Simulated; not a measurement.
# Stack of 1T-GeTe2 under 1T-VSeTe, upper layer turned by 180° in a perpendicular field, part 4 of 4

Aim: how the stack of 1T-GeTe2 under 1T-VSeTe, upper layer turned by 180° screens a field along its normal, and what the field does to its bands. A positive field points along +c.

Plane-wave DFT, PBE+U-D4, built-in PAW.

So far. Step 11 (Field on, atoms free, field -0.1 V/Å): The dipole is -0.159 e·Å, -0.0807 e·Å from its value without field.

### 12. Response, atoms relaxed

This step: plane-wave DFT, PBE+U-D4, built-in PAW; response to a field along the normal, atoms relaxed.

The same analysis on the two relaxed runs holds the ionic part too; their mesh is coarser, so small differences from the held value can come from that.

Dipole of the cell against applied field:

| applied field (V/Å) | dipole of the cell (e·Å) |
| --- | --- |
| -0.1000 | -0.159 |
| 0.1000 | 0.00312 |

Total moment against applied field:

| applied field (V/Å) | total moment (μB) |
| --- | --- |
| -0.1000 | 1.72 |
| 0.1000 | 1.71 |

Local field over the applied field, running mean. From the potentials at -0.1 and 0.1 V/Å; running mean over 2.5 Å. Local field over applied field against z:

| z (Å) | local field over applied field |
| --- | --- |
| 5 | 0.992 |
| 6 | 0.942 |
| 7 | 0.731 |
| 8 | 0.384 |
| 9 | 0.129 |
| 10 | -0.0410 |
| 11 | -0.0387 |
| 12 | -0.00880 |
| 13 | 0.0296 |
| 14 | -0.00503 |
| 15 | -0.0108 |
| 16 | 0.0493 |
| 17 | -0.00326 |
| 18 | 0.0125 |
| 19 | 0.152 |
| 20 | 0.452 |
| 21 | 0.755 |
| 22 | 0.959 |
| 23 | 0.996 |

Electrons, planar mean, per unit field. Induced electron density against z:

z (Å), induced electron density (e/Å³ per V/Å) and a bar from the least value:
```
      4.5     0.0000 ##############
      5.0     0.0000 ##############
      5.5     0.0001 ##############
      6.0     0.0003 ##############
      6.5     0.0007 ##############
      7.0     0.0016 ###############
      7.5     0.0029 ###############
      8.0     0.0024 ###############
      8.5    -0.0032 #############
      9.0     0.0000 ##############
      9.5     0.0033 ###############
     10.0    -0.0032 #############
     10.5    -0.0389 
     11.0     0.0446 ##############################
     11.5     0.0069 ################
     12.0     0.0001 ##############
     12.5    -0.0015 #############
     13.0     0.0038 ###############
     13.5     0.0009 ##############
     14.0     0.0006 ##############
     14.5     0.0014 ##############
     15.0     0.0037 ###############
     15.5     0.0143 ###################
     16.0    -0.0103 ##########
     16.5    -0.0067 ############
     17.0    -0.0011 ##############
     17.5     0.0021 ###############
     18.0     0.0010 ##############
     18.5     0.0097 #################
     19.0     0.0152 ###################
     19.5    -0.0232 ######
     20.0    -0.0066 ############
     20.5    -0.0036 #############
     21.0    -0.0015 #############
     21.5    -0.0005 ##############
     22.0    -0.0002 ##############
     22.5    -0.0001 ##############
     23.0     0.0000 ##############
     23.5     0.0000 ##############
```

The induced dipole is that of a conductor 12.49 Å thick.

### 13. A changed input: scf.lower_state_search = "off"

This step: plane-wave DFT, PBE+U-D4, built-in PAW.

A run with a changed input: it repeats the earlier run at 0.05 V/Å with scf.lower_state_search to off.

The input, input.yaml:

```yaml
crystal:
  lattice:
    - [3.6791500018, 0.0, 0.0]
    - [-1.8395750009, 3.1862373659, 0.0]
    - [0.0, 0.0, 28.0805941031]
  atoms:
    - { symbol: Te, position: [0.6666666667, 0.3333333333, 0.3205060394], spin: 0.01 }
    - { symbol: Ge, position: [0.0, 0.0, 0.3857235193] }
    - { symbol: Te, position: [0.3333333333, 0.6666666667, 0.4507761167] }
    - { symbol: Te, position: [0.6666666667, 0.3333333333, 0.563420695], spin: -0.16 }
    - { symbol: V, position: [0.3333333333, 0.6666666667, 0.6315822455], spin: 1.88 }
    - { symbol: Se, position: [0.0, 0.0, 0.6794939606], spin: -0.17 }
magnetization:
  spin_polarized: true
kpoints:
  mp_grid: { grid: [18, 18, 1] }
  band_path:
    path: [[0, 0, 0], [0.5, 0, 0], [0.33333333, 0.33333333, 0], [0, 0, 0]]
    npoints: 16
hamiltonian:
  xc: pbe
  dispersion: d4
  hubbard: { sites: [{ species: V, l: d, u_eff: 3.0 }] }
scf:
  occupations: { method: fermi_dirac, width: 0.02585 }
  convergence: { dr2_threshold: 1.0e-10 }
  lower_state_search: "off"
efield:
  axis: 3
  dipole_correction: true
  ramp_position: 0.97
  ramp_width: 0.06
  amplitude: 0.05
output:
  write_potential: true
  write_density: true
  volumetric_format: npy
```

On the command line:

```bash
$ dft run input.yaml --threads 4 --pin off --max-ram 12288MiB --backend cpu --events-out ev --progress --plain --runs-dir out
```

Numbers of over 12 decimals in the logs are rounded to 6 here.

The log of the run:

```text
[...]
Crystal: 6 atoms, lattice volume = 329.179 Å³
Basis set: ecut = 420 eV, 6417 PW (Γ)
Bands: 56, of which v1, the nominal top of the filled ones, is band 46 counted from 1 (45 counted from 0)
Symmetry: 6 space group operations
k-points: 37 of 324 (time reversal used)
[...]
Starting moments: Σ|m| = 2.22 μB on 4 of 6 sites
[...]
SCF iter   1: F=—  HF=-33617.288585 eV  |F-HF|=—  |Δ(HF+E_count)|=         —  Δρ=2.90e-2 (↑2.90e-2 ↓1.12e-2)  dr2=4.81e1  dr2_m=7.26e-1  M=2.547 μB ∫|m|=3.271 μB  β_m=0.30  ethr=3.10e-3  p=0.041 e·Å  D=2.23e-2 V/Å  ΔV_dip=-0.63 eV  dr2_dipole=2.09e1  V_vac-E_F(+/−)=6.13/5.47 eV  ⟨swp⟩=9.7  Hψ=17873  notcnv=0
[...]
SCF iter  38: F=—  HF=-33616.842342 eV  |F-HF|=—  |Δ(HF+E_count)|=   9.68e-2  Δρ=1.45e-3 (↑1.45e-3 ↓1.49e-4)  dr2=6.18e-2  dr2_m=1.60e-3  M=1.616 μB ∫|m|=3.148 μB  ethr=1.10e-6  p=-0.032 e·Å  D=-1.76e-2 V/Å  ΔV_dip=0.49 eV  dr2_dipole=2.68e-2  V_vac-E_F(+/−)=6.09/4.31 eV  ⟨swp⟩=11.3  Hψ=28160  notcnv=0
[...]
iteration 38: the SCF's residuals had fallen too slowly under its mixing. It goes on by minimising its free energy, and can end on another state than longer mixing would; under `scf.algorithm: density_mixing` no SCF does so, but by `scf.convergence.dm_fallback`
SCF iter  39: F=—  HF=-33616.847988 eV  |F-HF|=—  |Δ(HF+E_count)|=   5.65e-3  Δρ=1.68e-3 (↑1.68e-3 ↓2.97e-4)  dr2=1.25e-1  dr2_m=1.98e-3  M=1.596 μB ∫|m|=3.150 μB  ethr=1.10e-6  p=-0.030 e·Å  D=-1.67e-2 V/Å  ΔV_dip=0.47 eV  dr2_dipole=4.73e-2  V_vac-E_F(+/−)=6.08/4.32 eV  ⟨swp⟩=7.4  Hψ=28074  notcnv=0
[...]
SCF iter  49: F=-33617.133598 eV  HF=-33617.133598 eV  |F-HF|=5.09e-11  |Δ(HF+E_count)|=  4.37e-11  Δρ=4.29e-8 (↑4.29e-8 ↓2.66e-8)  dr2=2.18e-11  dr2_m=1.75e-12  M=1.652 μB ∫|m|=2.731 μB  ethr=1.00e-12  p=-0.038 e·Å  D=-2.07e-2 V/Å  ΔV_dip=0.58 eV  dr2_dipole=1.29e-12  V_vac-E_F(+/−)=6.20/4.33 eV  ⟨swp⟩=2.0  Hψ=10881  notcnv=0
SCF 1 converged in 49 iterations: F = -33617.133598 eV  dr2 = 2.18e-11
[...]
SCF converged after 49 iterations
Magnetization: 1.6525 μB (46.3262 up, 44.6738 down)
Absolute magnetization: 2.7205 μB (∫|ρ↑−ρ↓|, with the PAW one-centre terms)
[...]
Per-site moments (μB) at R_I (Å): [(-0.00453787, 1.156904), (-0.00021104, 1.155658), (-0.00637215, 1.155658), (-0.172622, 1.179455), (1.876869, 1.037183), (-0.170887, 1.037183)]
Free energy (F): -33617.133598 eV
[...]
Internal energy: -33617.123194 eV  (E = F + TS)
E sigma→0 (E₀):  -33617.128396 eV
Entropy (-TS):   -0.010404 eV (-1.734 meV/atom)
Fermi energy:    1.705461 eV
Dipole field:    D = -0.020652 V/Å  (p = -0.037569 e·Å, saw-weighted, corrected)
Work function:   not extracted (applied field tilts the vacuum); planar V_es + V_field profile in the machine report
[...]
--- Band table (eV; the first three rows and the last of 74) ---
  k-point 0 ↑: bands = [... 42 lower, 1.9588, 2.5423, 2.5423, 3.0721, 3.0783, 3.0783, 3.0861, 4.9644, ... 6 higher]
  k-point 1 ↑: bands = [... 42 lower, 1.7950, 2.2508, 2.5596, 2.6671, 3.0518, 3.2161, 3.3824, 4.7568, ... 6 higher]
  k-point 2 ↑: bands = [... 42 lower, 1.4466, 1.6668, 2.0768, 2.5080, 2.9682, 3.2502, 3.5041, 4.3561, ... 6 higher]
  k-point 36 ↓: bands = [... 42 lower, 0.0870, 0.3123, 0.4942, 1.2226, 4.3066, 4.4686, 4.7082, 4.9168, ... 6 higher]
Occupation matrices written to <dir>
```

Run time: 10 min. Hardware: 4 threads of Arm Neoverse V1, shared host; peak memory 3.1 GiB.

This step gave:

| Property | Result |
| --- | --- |
| energy at zero smearing | -33617.1284 eV |
| total moment | 1.652 μB |
| site moments | -0.004538, -2.11e-4, -0.006372, -0.1726, 1.877, -0.1709 μB |
| dipole along the normal | -0.03757 e·Å |

Deep bands are left out, so band numbers here count from the lowest band kept and differ from the log's. Electronic bands along the path, in eV, zero at the Fermi level; # counts the bands kept:

| point | up #9 | up #11 | up #13 | up #15 | down #7 | down #8 | down #10 | down #13 |
| --- | --- | --- | --- | --- | --- | --- | --- | --- |
| Γ | 0.25 | 0.84 | 1.37 | 1.37 | 0.25 | 0.25 | 0.82 | 1.37 |
| halfway | -1.59 | -1.15 | 0.31 | 0.79 | -1.57 | -1.31 | -0.57 | 0.58 |
| M | -2.00 | -0.90 | -0.45 | -0.09 | -2.01 | -1.66 | -1.46 | -0.16 |
| halfway | -2.14 | -1.48 | -0.68 | 0.09 | -2.10 | -2.08 | -1.69 | 0.08 |
| K | -2.25 | -1.61 | -0.80 | -0.33 | -3.15 | -2.59 | -1.62 | -0.48 |
| halfway | -1.70 | -1.16 | -0.45 | 1.09 | -1.88 | -1.59 | -0.86 | 1.17 |
| Γ | 0.25 | 0.84 | 1.37 | 1.37 | 0.25 | 0.25 | 0.82 | 1.37 |

| quantity | this run | earlier run | difference |
| --- | --- | --- | --- |
| dipole along the normal (e·Å) | -0.03757 | -0.03757 | 9.6e-7 |
| total moment (μB) | 1.652 | 1.652 | 5.0e-6 |

Nothing in the table moves by 0.01 in its unit (for the dipole 0.5 % and 5e-5 e·Å). The run took 49 SCF cycles against 86.

Of the bands kept, 14 cross the Fermi level on this path, both spins counted.

### 14. The same run with other settings

An input spoilt on purpose, to show how the run answers: it repeats the earlier run at 0.05 V/Å with total_charge to -6, and scf.max_iter set to 50.

Edit input.yaml of step 13 so:

```diff
@@ -26,3 +26,3 @@
   convergence: { dr2_threshold: 1.0e-10 }
-  lower_state_search: "off"
+  max_iter: 50
 efield:
@@ -37 +37,2 @@
   volumetric_format: npy
+total_charge: -6
```

The log of the run:

```text
Error: efield: with total_charge ≠ 0 without external_charges — the saw-weighted dipole of a charged cell depends on the ramp position (the isolated-slab reference a dipole correction restores does not exist for a charged slab), so the field energy is ill-defined under the jellium convention; neutralise the cell or drop the efield: block, which crystal.periodic lets a charged slab do
```

Wall time 0.03 s (4 threads); peak memory 0.032 GiB.

The input was rejected at the start.

The program's message: “Error: efield: with total_charge ≠ 0 without external_charges — the saw-weighted dipole of a charged cell depends on the ramp position (the isolated-slab reference a dipole correction restores does no …”

The fault put into the input: a net charge in a cell with a dipole correction and no gate.

### 15. Results

| Quantity | Value |
| --- | --- |
| gap without field | none |
| work function, upper face | 5.87 eV |
| step between the vacuum levels | 1.20 eV |
| equivalent conductor thickness, atoms held | 12.5 Å |
| equivalent conductor thickness, atoms relaxed | 12.5 Å |

The induced dipole equals that of a perfect conductor 12.49 Å thick, while the outer atoms lie 10.08 Å apart. The two faces differ: the vacuum level above lies 1.20 eV higher than the one below. There is no gap over 0.03 eV, with or without the field. The magnetic order is the one reached from the typed start; other orders were not compared. Spin-orbit coupling is left out, which matters for the bands of elements this heavy.

[Logs are printed without paths, hosts, clocks, repeated set-up lines and the standing remarks that a program may print on its own settings, such as how far it seeks lower states.]

[Hosts, paths, dates, database ids (printed as entryN), source tags and the programs' standing remarks are cut or masked in the printed files.]

[Maps of the electrostatic potential energy from the program leave out the sawtooth potential of an applied field or a dipole correction, so their vacuum need not be flat; planar profiles and work functions include it.]
